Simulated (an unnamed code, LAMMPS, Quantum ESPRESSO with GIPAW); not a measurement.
# Si4Al6Ca4O21: from melt to NMR spectrum, part 3 of 3

LAMMPS, the unnamed code and Quantum ESPRESSO with GIPAW; PBE.

So far. Step 3 (Electric field gradients): The largest coupling is 13.0 MHz, on Al7 (Al[4]).

## (5) GIPAW: job nmr

Level of this step: DFT, PBE, plane-wave PAW (pslibrary 1.0.0 recipes), scalar-relativistic, GIPAW shieldings (Quantum ESPRESSO with GIPAW).

A weak, long-wave magnetic field induces currents, and the field that they make at each nucleus is its shielding.

Input file nmr.in:

```
&inputgipaw
  job = 'nmr'
  prefix = 'x'
  tmp_dir = './tmp/'
  restart_mode = 'from_scratch'
  verbosity = 'low'
  q_gipaw = 0.01
  spline_ps = .true.
  conv_threshold = 1.0d-12
  use_nmr_macroscopic_shape = .true.
  pawproj(1) = .true.
  pawproj(2) = .true.
  pawproj(3) = .true.
  pawproj(4) = .true.
/
```

On the command line:

```
> mpirun -np 4 gipaw.x -in nmr.in > nmr.out
```

The program printed:

```text
[banner, memory and clock lines left out]
[a note of our patched build left out]

     Parallelizing q-star over 1 images

     IMPORTANT: XC functional enforced from input :
     Exchange-correlation= PBE
                           (   1   4   3   4   0   0   0)
     Any further DFT definition will be discarded
     Please, verify this is what you really want

     Check: negative core charge=   -0.000003
[...]
projs nearly linearly dependent: l=0  n1,n2= 1, 2  s=  0.99170024
[...]
alpha_pv=     77.9637 eV

     spline_ps is .false., expect some extrapolation errors

     q-space interpolation up to    60.00 Rydberg

     GIPAW job: nmr
     NMR macroscopic correction: yes
             0.6667          0.0000          0.0000
             0.0000          0.6667          0.0000
             0.0000          0.0000          0.6667
[...]
Computing the magnetic susceptibility     isolve=0    ethr=  0.1000E-11
     Starting from scratch
     k-point #    1 of     1      pool #  1

     End of magnetic susceptibility calculation

     f-sum rule (1st term):
          -192.0766          0.2042          0.2219
             0.2117       -192.1466          0.2429
             0.2169          0.2437       -192.0600

     f-sum rule (2nd term):
            -4.6539          0.0194         -0.0010
             0.0191         -4.6574         -0.0083
            -0.0012         -0.0088         -4.6526

     f-sum rule (should be  -196.6991):
          -196.7305          0.2236          0.2210
             0.2308       -196.8040          0.2346
             0.2157          0.2349       -196.7126

[... susceptibilities left out ...]
     Contributions to the NMR chemical shifts: -------------------------------

     Macroscopic shape contribution in ppm:                    8.13
             8.2988         -0.0595          0.0775
            -0.0973          7.8633          0.0777
             0.0762          0.0975          8.2348

     Core contribution in ppm:

     Atom  1  Si  pos: (  0.548856  0.643593  0.195222)  core sigma:         837.79
     Atom  2  Si  pos: (  0.991723  0.550399  0.939814)  core sigma:         837.79
     Atom  3  Si  pos: (  0.118288  0.157633  0.254356)  core sigma:         837.79
     Atom  4  Si  pos: (  0.812480  0.179168  0.014248)  core sigma:         837.79
     Atom  5  Al  pos: (  0.212033  0.309783  0.689629)  core sigma:         766.76
     Atom  6  Al  pos: (  0.451292  0.298881  0.015073)  core sigma:         766.76
     Atom  7  Al  pos: (  0.663896  0.834978  0.874011)  core sigma:         766.76
     Atom  8  Al  pos: (  0.872975  0.471462  0.439499)  core sigma:         766.76
     Atom  9  Al  pos: (  0.196219  0.532750  0.332301)  core sigma:         766.76
     Atom 10  Al  pos: (  0.843264  0.132758  0.630086)  core sigma:         766.76
     Atom 11  Ca  pos: (  0.528891  0.510005  0.653456)  core sigma:        1265.05
     Atom 12  Ca  pos: (  0.501743  0.025260  0.339229)  core sigma:        1265.05
     Atom 13  Ca  pos: (  0.908635  0.827736  0.280097)  core sigma:        1265.05
     Atom 14  Ca  pos: (  0.192703  0.838281  0.651116)  core sigma:        1265.05
     Atom 15  O   pos: (  0.758236  0.055679  0.844346)  core sigma:         271.07
     Atom 16  O   pos: (  0.179988 -0.003052  0.373509)  core sigma:         271.07
     Atom 17  O   pos: (  0.286543  0.234726  0.155326)  core sigma:         271.07
     Atom 18  O   pos: (  0.032110  0.639037  0.469869)  core sigma:         271.07
     Atom 19  O   pos: (  1.017023  0.329678  0.329039)  core sigma:         271.07
[...]
Atom 35  O   pos: (  0.760528 -0.004570  0.471577)  core sigma:         271.07

     Bare contribution in ppm:

     Atom  1  Si  pos: (  0.548856  0.643593  0.195222)  bare sigma:         -28.34
[...]
Atom  2  Si  pos: (  0.991723  0.550399  0.939814)  bare sigma:         -27.09
[...]
Atom 11  Ca  pos: (  0.528891  0.510005  0.653456)  Total sigma:        1027.11
[...]
Ca     11    anisotropy:   -198.43    eta:    0.7540
[...]
Atom 12  Ca  pos: (  0.501743  0.025260  0.339229)  Total sigma:        1098.41
[...]
Ca     12    anisotropy:    158.04    eta:    0.4034
[...]
Atom 13  Ca  pos: (  0.908635  0.827736  0.280097)  Total sigma:        1045.14
[...]
Ca     13    anisotropy:     83.88    eta:    0.9976
[...]
Atom 14  Ca  pos: (  0.192703  0.838281  0.651116)  Total sigma:        1118.67
[...]
Ca     14    anisotropy:   -122.83    eta:    0.7507
[...]
Atom 15  O   pos: (  0.758236  0.055679  0.844346)  Total sigma:         197.55
[...]
O      15    anisotropy:     25.29    eta:    0.2442
[...]
Atom 16  O   pos: (  0.179988 -0.003052  0.373509)  Total sigma:         116.21
[...]
O      16    anisotropy:     55.38    eta:    0.7531
[...]
Atom 17  O   pos: (  0.286543  0.234726  0.155326)  Total sigma:         193.48
[...]
O      17    anisotropy:     54.38    eta:    0.5363
[...]
Atom 18  O   pos: (  0.032110  0.639037  0.469869)  Total sigma:         126.08
[...]
O      18    anisotropy:    -62.43    eta:    0.5439
[...]
Atom 19  O   pos: (  1.017023  0.329678  0.329039)  Total sigma:         168.38
[...]
O      19    anisotropy:     33.84    eta:    0.5219
[...]
Atom 20  O   pos: (  0.381058  0.684896  0.318066)  Total sigma:         171.61
[...]
O      20    anisotropy:    -47.87    eta:    0.1399
[...]
Atom 21  O   pos: (  0.970368  0.073906  0.115192)  Total sigma:         176.13
[...]
O      21    anisotropy:     46.45    eta:    0.1947
[...]
Atom 22  O   pos: (  0.305474  0.395173  0.493464)  Total sigma:         116.22
[...]
O      22    anisotropy:     66.65    eta:    0.9176
[...]
Atom 23  O   pos: (  0.504361  0.518188  0.033448)  Total sigma:         193.11
[...]
O      23    anisotropy:     39.69    eta:    0.8235
[...]
Atom 24  O   pos: (  0.876321  0.370141  0.962224)  Total sigma:         197.44
[...]
O      24    anisotropy:     67.57    eta:    0.3547
[...]
Atom 25  O   pos: (  0.771794  0.350697  0.599084)  Total sigma:         169.49
[...]
O      25    anisotropy:     82.28    eta:    0.5144
[...]
Atom 26  O   pos: (  0.410222  0.261502  0.798031)  Total sigma:         181.67
[...]
O      26    anisotropy:    -55.32    eta:    0.8205
[...]
Atom 27  O   pos: (  0.068435  0.130136  0.687905)  Total sigma:         174.90
[...]
O      27    anisotropy:     63.34    eta:    0.7387
[...]
Atom 28  O   pos: (  0.631534  0.194122  0.122665)  Total sigma:         167.52
[...]
O      28    anisotropy:     61.37    eta:    0.9412
[...]
Atom 29  O   pos: (  0.080524  0.606346  0.125174)  Total sigma:         168.15
[...]
O      29    anisotropy:    -26.95    eta:    0.4058
[...]
Atom 30  O   pos: (  0.488192  0.791495  0.736831)  Total sigma:          86.86
[...]
O      30    anisotropy:   -120.19    eta:    0.8898
[...]
Atom 31  O   pos: (  0.140433  0.508155  0.795193)  Total sigma:         179.10
[...]
O      31    anisotropy:     54.05    eta:    0.7389
[...]
Atom 32  O   pos: (  0.707730  0.580100  0.324145)  Total sigma:         193.42
[...]
O      32    anisotropy:    -30.25    eta:    0.8301
[...]
Atom 33  O   pos: (  0.859276  0.703763  0.868784)  Total sigma:         204.65
[...]
O      33    anisotropy:     82.52    eta:    0.5267
[...]
Atom 34  O   pos: (  0.619713  0.830123  0.110702)  Total sigma:         167.99
[...]
O      34    anisotropy:    -43.59    eta:    0.4791
[...]
Atom 35  O   pos: (  0.760528 -0.004570  0.471577)  Total sigma:          69.69
[...]
O      35    anisotropy:   -129.49    eta:    0.9915
[...]
```

This build of gipaw.x prints that it isn't audited and that its numbers are no references by themselves.

The f-sum rule, a check on cutoff and mesh, is missed by at most 0.10 electrons on its diagonal, or 0.003 an atom. Its off-diagonal terms don't vanish on a single k-point.

## (6) NMR parameters atom by atom

A spectrum shows classes of sites and no single atoms, so each atom is labelled by its neighbours.

Shifts follow from reference lines fitted to measured solids with this functional and these files. 29Si: δ = (307.4 − σ) / 1.249, zero at TMS, fitted to 10 measured sites in Al2Si2O5(OH)4, Al2SiO5, BaSiO3, Li2Si2O5, LiAlSi2O6, Mg3Si4O10(OH)2, SiO2, SrLi2SiO4 and Zn4Si2O7(OH)2·H2O, with a scatter of 1.5 ppm (standard error over the points kept); 27Al: δ = (560.1 − σ) / 0.902, zero at aqueous Al3+, fitted to 7 measured sites in Al2O3, Al2PO4(OH)3, Al2SiO5, AlOOH, AlPO4 and Na2Al2B2O7, with a scatter of 4.1 ppm (standard error over the points kept). Those crystals were relaxed in atoms and cell by the unnamed code on the PAW set used for this model (soft_2). The σ that goes into the lines is σ_iso plus the shape term of a spherical sample, 8.1 ppm here. No line is used for 43Ca: fewer than four measured compounds were at hand. The silicon line rests on four-coordinate oxides alone. Of the shifts, some of 27Al (fitted from 12.6 to 70.3 ppm) lie beyond the fitted range, where the error can exceed the scatter.

The shape term of the log (8.13 ppm) is taken off the shieldings. Neighbours count within bond cut-offs, each next neighbour once, also across a shared edge; Qn counts bridges to any network cation, and angles are those at anions between two network cations; modifiers count anions within a fixed reach (Li 2.6, Na and Ca 3.0, Sr 3.2, Ba 3.4, K 3.45 Å to O), and bonds to H stay out of an anion's mean; (×n) marks like atoms. Qn is a tetrahedron with n bridging anions; a number in brackets is a coordination number. C_Q is for 27Al, 17O and 43Ca.

```csv
atom,surroundings,further,mean bond (Å),bridge angle (°),σ_iso (ppm),span (ppm),δ_iso (ppm),C_Q (MHz),η_Q
Si1,Q4,next 4 Al,1.638,135,401.8,43.3,-82.1,-,-
Si2,Q4,"next 3 Al, 1 Si",1.642,150,421.4,67.5,-97.8,-,-
Si3,Q3,"next 3 Al, 1 Si (an anion bridges three)",1.637,148,414.9,97.5,-92.6,-,-
Si4,Q4,"next 3 Al, 2 Si (an anion bridges three)",1.635,136,415.5,29.8,-93.0,-,-
Al5,Al[4],"next 3 Al, 1 Si",1.787,128,478.3,57.1,81.7,-7.38,0.46
Al6,Al[4],"next 1 Al, 3 Si",1.750,136,488.0,58.1,71.0,8.22,0.83
Al7,Al[4],"next 1 Al, 3 Si (an anion bridges three)",1.816,136,497.0,97.9,61.0,-12.95,0.10
Al8,Al[4],"next 2 Al, 2 Si (an anion bridges three) (a shared edge)",1.761,127,485.0,76.5,74.3,-10.90,0.89
Al9,Al[5],"next 2 Al, 3 Si (an anion bridges three) (a shared edge)",1.900,122,520.1,43.4,35.3,9.86,0.65
Al10,Al[4],"next 3 Al, 1 Si (an anion bridges three)",1.791,122,483.3,79.9,76.1,11.22,0.90
Ca11,Ca[6],-,2.514,-,1019,248,-,5.07,0.78
Ca12,Ca[6],-,2.507,-,1090,179,-,5.10,0.66
Ca13,Ca[7],-,2.417,-,1037,112,-,3.11,0.94
Ca14,Ca[5],-,2.502,-,1111,153,-,-3.91,0.42
O15,O on 3 (AlAlSi),-,1.798,-,189.4,-,-,4.93,0.54
O16,non-bridging Si-O,near 3 Ca,1.609,-,108.1,-,-,-3.38,0.60
O17,bridging Al-O-Si,near 1 Ca,1.674,169,185.3,-,-,-4.10,0.19
O18,bridging Al-O-Al,near 2 Ca,1.814,94,117.9,-,-,2.80,0.60
O19,O on 3 (AlAlSi),-,1.830,-,160.3,-,-,-4.55,0.68
O20,bridging Al-O-Si,near 1 Ca,1.736,121,163.5,-,-,3.99,0.75
O21,bridging Si-O-Si,near 1 Ca,1.670,127,168.0,-,-,-5.16,0.36
O22,bridging Al-O-Al,near 1 Ca,1.813,127,108.1,-,-,-2.48,0.31
O23,bridging Al-O-Si,near 1 Ca,1.675,134,185.0,-,-,-3.84,0.71
O24,bridging Si-O-Si,-,1.626,164,189.3,-,-,-6.51,0.07
O25,bridging Al-O-Al,near 1 Ca,1.751,118,161.4,-,-,-2.49,0.74
O26,bridging Al-O-Al,near 1 Ca,1.748,125,173.5,-,-,-2.25,0.35
O27,bridging Al-O-Al,near 1 Ca,1.777,127,166.8,-,-,3.06,0.72
O28,bridging Al-O-Si,near 1 Ca,1.714,117,159.4,-,-,3.70,0.99
O29,bridging Al-O-Si,near 1 Ca,1.773,147,160.0,-,-,-4.78,0.39
O30,non-bridging Al-O,near 2 Ca,1.745,-,78.7,-,-,-2.81,0.29
O31,bridging Al-O-Si,near 1 Ca,1.720,133,171.0,-,-,-3.99,0.82
O32,bridging Al-O-Si,near 2 Ca,1.703,168,185.3,-,-,-4.46,0.03
O33,bridging Al-O-Si,-,1.730,155,196.5,-,-,-5.02,0.16
O34,bridging Al-O-Si,near 2 Ca,1.758,117,159.9,-,-,-3.33,0.65
O35,non-bridging Al-O,near 2 Ca,1.733,-,61.6,-,-,-1.65,0.36
```

Gathered by surroundings (P_Q = |C_Q| (1 + η²/3)^½):

```csv
nucleus,surroundings,atoms,scale,mean (ppm),range (ppm),mean P_Q (MHz)
29Si,Q4,3,δ_iso,-91.0,-97.8 to -82.1,-
29Si,Q3,1,δ_iso,-92.6,-,-
27Al,Al[4],5,δ_iso,72.8,61.0 to 81.7,10.92
27Al,Al[5],1,δ_iso,35.3,-,10.53
17O,non-bridging Al-O,2,σ_iso,70.1,61.6 to 78.7,2.26
17O,non-bridging Si-O,1,σ_iso,108.1,-,3.58
17O,bridging Al-O-Al,5,σ_iso,145.5,108.1 to 173.5,2.76
17O,bridging Al-O-Si,9,σ_iso,174.0,159.4 to 196.5,4.36
17O,O on 3 (AlAlSi),2,σ_iso,174.8,160.3 to 189.4,5.03
17O,bridging Si-O-Si,2,σ_iso,178.7,168.0 to 189.3,5.89
43Ca,Ca[7],1,σ_iso,1037,-,3.54
43Ca,Ca[6],2,σ_iso,1055,1019 to 1090,5.51
43Ca,Ca[5],1,σ_iso,1111,-,4.02
```

Simulated spectrum: 29Si MAS at 12.5 kHz, 20 T (169.3 MHz), lines broadened by 4 ppm; rigid lattice, with dipolar and J couplings left out.

δ (ppm), intensity and a bar:
```
      3.3       0.00 
     -2.3       0.00 
     -8.0       0.00 
    -13.6       0.00 
    -19.3       0.01 
    -24.9       0.01 
    -30.5       0.00 
    -36.2       0.00 
    -41.8       0.00 
    -47.5       0.00 
    -53.1       0.00 
    -58.8       0.00 
    -64.4       0.00 
    -70.0       0.00 
    -75.7       0.01 
    -81.3       0.46 ##############
    -82.3       0.51 ###############
    -87.0       0.05 ##
    -92.6       1.00 ##############################
    -93.1       1.00 ##############################
    -97.8       0.54 ################
    -98.3       0.51 ###############
   -103.9       0.02 #
   -109.6       0.01 
   -115.2       0.00 
   -120.8       0.00 
   -126.5       0.00 
   -132.1       0.00 
   -137.8       0.00 
   -143.4       0.00 
   -149.1       0.00 
   -154.7       0.00 
   -160.3       0.00 
   -166.0       0.01 
   -171.6       0.01 
   -177.3       0.00 
   -182.9       0.00 
   -188.6       0.00 
   -193.7       0.00
```

Well-separated maxima, weaker and overlapping ones left out (ppm: height): -82.3: 0.51, -93.1: 1.00, -97.8: 0.54. Spinning sidebands lie 74 ppm apart.

Simulated spectrum: 27Al fast MAS, 9.4 T (104.4 MHz), central transition to second order, lines broadened by 2 ppm; rigid lattice, with dipolar and J couplings and satellite transitions left out.

```csv
δ (ppm),intensity
96.5,0.00
87.9,0.00
79.9,0.02
71.9,0.35
63.9,0.55
58.9,0.73
55.4,0.62
47.3,0.61
39.3,0.85
31.3,0.85
26.3,1.00
22.8,0.99
14.7,0.83
6.7,0.65
-1.3,0.64
-9.3,0.79
-17.4,0.89
-17.9,0.89
-25.9,0.70
-33.9,0.50
-40.9,0.57
-41.9,0.54
-50.5,0.32
-58.5,0.30
-66.5,0.29
-74.5,0.32
-78.5,0.39
-83.0,0.29
-91.1,0.13
-99.1,0.12
-107.1,0.09
-115.1,0.03
-123.7,0.01
-131.7,0.01
-139.7,0.01
-147.7,0.01
-156.3,0.01
-164.3,0.01
-172.3,0.00
-180.3,0.00
-188.4,0.00
```

Well-separated maxima, weaker and overlapping ones left out (ppm: height): 58.9: 0.73, 39.3: 0.85, 26.3: 1.00, -17.4: 0.89, -40.9: 0.57, -78.5: 0.39.

## (7) What came out

```yaml
non_bridging_anions_per_network_cation: 0.30
29si_in_q4: 3 atoms, mean δ_iso -91.0 ppm
29si_in_q3: 1 atom, mean δ_iso -92.6 ppm
27al_al_with_4_neighbours: 5 atoms, mean δ_iso 72.8 ppm, mean P_Q 10.92 MHz
27al_al_with_5_neighbours: 1 atom, mean δ_iso 35.3 ppm, mean P_Q 10.53 MHz
17o_non_bridging_al_o: 2 atoms, mean σ_iso 70.1 ppm, mean P_Q 2.26 MHz
17o_non_bridging_si_o: 1 atom, mean σ_iso 108.1 ppm, mean P_Q 3.58 MHz
17o_bridging_al_o_al: 5 atoms, mean σ_iso 145.5 ppm, mean P_Q 2.76 MHz
17o_bridging_al_o_si: 9 atoms, mean σ_iso 174.0 ppm, mean P_Q 4.36 MHz
17o_o_on_3_alalsi: 2 atoms, mean σ_iso 174.8 ppm, mean P_Q 5.03 MHz
17o_bridging_si_o_si: 2 atoms, mean σ_iso 178.7 ppm, mean P_Q 5.89 MHz
43ca_ca_with_7_neighbours: 1 atom, mean σ_iso 1037 ppm, mean P_Q 3.54 MHz
43ca_ca_with_6_neighbours: 2 atoms, mean σ_iso 1055 ppm, mean P_Q 5.51 MHz
43ca_ca_with_5_neighbours: 1 atom, mean σ_iso 1111 ppm, mean P_Q 4.02 MHz
```

In words: The 35 atoms fall into 13 classes of surroundings; 29Si covers δ_iso -97.8 to -82.1 ppm over Q4 and Q3. The mean 29Si shift doesn't fall clearly at every step from Q3 to Q4 here (+1.6 ppm per bridge), as the usual order would have it; the next neighbours differ from site to site, which moves the shift too. Higher coordination shields Al: the mean shift drops by 37 ppm for each further neighbour, judged on single atoms in some classes. Non-bridging oxygens have smaller couplings than bridging ones (mean P_Q 2.7 against 4.1 MHz), as their bonds to the modifiers are more ionic. Al-O-Si bridges have a mean P_Q of 4.4 MHz and Si-O-Si bridges 5.9 MHz, the drop that parts them in ¹⁷O MQMAS. The cell grew by 4.3 % in volume. The shares of structural units belong to this one small cell, cooled at 100 K/ps, and are not those of a real glass; strain and the lack of motion tend to raise C_Q of tetrahedral and modifier sites. Non-bridging oxygen on aluminium is rare in real glasses unless modifiers are in large excess, and a fast quench makes more of it. The cell's shape was held, which leaves principal stresses that differ by up to 6.9 GPa. In tests on four oxide crystals this set-up gave field gradients 4 to 9 % above those of a second PAW code at oxygen, and 6 % below at Al in corundum. Semilocal functionals place the empty d states of Ca too low, which deshields neighbouring O and F too much. The response used a single k-point, (¼, ¼, ¼). In tests on three oxide cells of about 25 atoms that left errors of 1 to 3.5 ppm on Si and Al, under 1 ppm on B, Li and H and 5 to 12 ppm on O (r.m.s., against a shifted 2×2×2 mesh); other nuclei were not tested. Spans missed by up to 10 ppm on Si and Al and by tens of ppm on O, so none are given for anions.

[Banner, clock, file and message-heading lines were taken out of the pw.x and gipaw.x logs.]

[Logs are printed without paths, hosts, clocks, repeated set-up lines and the standing remarks that a program may print on its own settings, such as how far it seeks lower states.]

[Hosts, paths, dates, database ids (printed as entryN), source tags and the programs' standing remarks are cut or masked in the printed files.]

[Where a shifted k mesh is named, it is that of the shielding runs; field gradients and relaxations by the unnamed code can have run on the unshifted mesh.]

[This study's Quantum ESPRESSO runs used a patched development version (8.0dev).]
